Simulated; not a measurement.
# Calculated records

```xyz
25
Lattice="3.209 0.000 0.000 -1.605 2.779 0.000 0.000 0.000 80.929" Properties=species:S:1:pos:R:3 subject="Mg(0001) / 4.5 Å / 5 layers Hf(0001) / 5.5 Å / Mg(0001): current against voltage" method="plane-wave DFT, PBE, PAW files; density and current solved under bias between two reservoirs (Landauer), atoms on ideal sites; PAW set soft_1" program="unnamed code" settings_of_one_run="cutoff 420 eV, 7×7×1 k-mesh, Fermi-Dirac occupations, smearing width 0.1 eV, lead face Mg(0001), film Hf(0001), film layers 5, gap left 4.5 Å, gap right 5.5 Å, PAW set soft 1" cost="2 runs, 18 min in all on 4 threads of Arm Neoverse V2, shared host (the runs of this entry)" notes="The program’s warnings: xc potential rough in thin density. On every other k-point the current without the probe differs by up to 31 % (at 0.5 V), so the mesh isn’t converged. Spin-orbit coupling is left out, which matters for Hf." conductance_at_0_v_with_the_probe="9.0e13 S/m²" current_density_at_0p5_v_with_the_probe="5.12e13 A/m²" voltage_drop_at_0p5_v_with_the_probe="0.460 V"
Mg    0.000    1.853    7.000
Mg    1.605    0.926    9.605
Mg    0.000    1.853   12.210
Mg    1.605    0.926   14.815
Mg    0.000    1.853   17.421
Mg    1.605    0.926   20.026
Mg    0.000    1.853   22.631
Mg    1.605    0.926   25.236
Mg    0.000    1.853   27.841
Mg    1.605    0.926   30.446
Hf    0.000    1.853   34.946
Hf    1.605    0.926   37.456
Hf    0.000    1.853   39.965
Hf    1.605    0.926   42.474
Hf    0.000    1.853   44.983
Mg    1.605    0.926   50.483
Mg    0.000    1.853   53.088
Mg    1.605    0.926   55.693
Mg    0.000    1.853   58.298
Mg    1.605    0.926   60.904
Mg    0.000    1.853   63.509
Mg    1.605    0.926   66.114
Mg    0.000    1.853   68.719
Mg    1.605    0.926   71.324
Mg    0.000    1.853   73.929
```

[Logs are printed without paths, hosts, clocks, repeated set-up lines and the standing remarks that a program may print on its own settings, such as how far it seeks lower states.]

[Hosts, paths, dates, database ids (printed as entryN), source tags and the programs' standing remarks are cut or masked in the printed files.]
